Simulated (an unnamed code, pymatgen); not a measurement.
## An unknown phase: cell and symmetry from its lines

Radiation: neutrons of λ = 1.1545 Å. One phase. It contains Se, Cr and S.

Calculated pattern (pymatgen): kinematic powder neutron diffraction, constant wavelength, bound coherent scattering lengths of natural elements, Lorentz factor 1/(sin² θ cos θ), nuclear scattering alone, isotropic B of 0.97 Å² (Se), 1.15 Å² (Cr) and 0.86 Å² (S). In this Laue class inequivalent planes fall at the same angle; a line is named by one strong member, which may differ between radiations. Listed are lines of intensity 1 or more between 2° and 60°.

```csv
2θ (°),I
9.162,100.0
18.384,15.5
24.808,61.2
25.382,15.6
27.569,42.8
27.728,6.3
29.109,35.5
32.894,57.2
35.074,56.1
37.264,10.8
39.881,4.7
42.472,12.1
43.329,42.3
44.385,23.3
47.076,10.4
47.438,13.3
47.967,12.3
50.569,13.8
50.856,10.3
50.884,3.7
52.130,10.9
52.223,10.0
53.050,9.9
55.452,18.8
56.892,12.0
56.919,19.9
58.448,24.4
```

Q: What are the crystal system, the lattice parameters and the possible space groups?

The lines index on hexagonal axes, where 1/d² = 4(h² + hk + k²)/(3a²) + l²/c². Least squares over the listed lines gives 4/(3a²) = 0.136337 and 1/c² = 0.002127 Å⁻².

```
2θ (°)  1/d² obs     hkl  1/d² calc
 9.162   0.01914     003    0.01915
18.384   0.07658     006    0.07658
24.808   0.13847     101    0.13846
25.382   0.14485     012    0.14485
27.569   0.17038     104    0.17037
27.728   0.17231     009    0.17231
29.109   0.18952     015    0.18952
32.894   0.24057     107    0.24057
35.074   0.27248     018    0.27248
37.264   0.30633  0 0 12    0.30632
39.881   0.34905  1 0 10    0.34906
42.472   0.39373  0 1 11    0.39373
43.329   0.40900     110    0.40901
44.385   0.42816     113    0.42816
47.076   0.47862  0 0 15    0.47863
47.438   0.48559     116    0.48559
47.967   0.49583  1 0 13    0.49584
50.569   0.54747     021    0.54748
```

(The table shows the first 18 lines; the rest index alike.) Cell: a = 3.1272 Å, c = 21.6816 Å; volume 183.6 Å³.

All indices obey -h+k+l=3n, so the lattice is rhombohedrally centred (R). The space group sets no further condition on zones or rows. Absences alone leave R3, R-3, R32, R3m and R-3m; intensities must choose among them.

The lines alone don't give the cell's content. In the model, 3 formula units of CrSeS fill the cell, 20.4 Å³ a site, density 4.42 g/cm³.

The pattern was computed from this structure, CrSeS, R3m (no. 160):

```
site  atom    x    y       z
  3a    Se    0    0  0.2625
  3a    Cr    0    0  0.0037
  3a     S  1/3  2/3  0.0694
```

The structure is made up (other elements in a known structure type) and was relaxed with DFT (PBE) in that symmetry; it need not be stable.

Run times and hardware (CrSeS), all on 4 threads of Arm Neoverse V1, shared host:

| program | run | level | atoms | k-mesh | cutoff | wall time |
| --- | --- | --- | --- | --- | --- | --- |
| pymatgen | neutron powder pattern | – | – | – | – | 1.7 s |
| unnamed code | cell relaxation | PBE, spin-polarised | 3 | 9×9×9 | 420 eV | 2.4 min |

[Logs are printed without paths, hosts, clocks, repeated set-up lines and the standing remarks that a program may print on its own settings, such as how far it seeks lower states.]

[A formula made up here can match a known compound.]
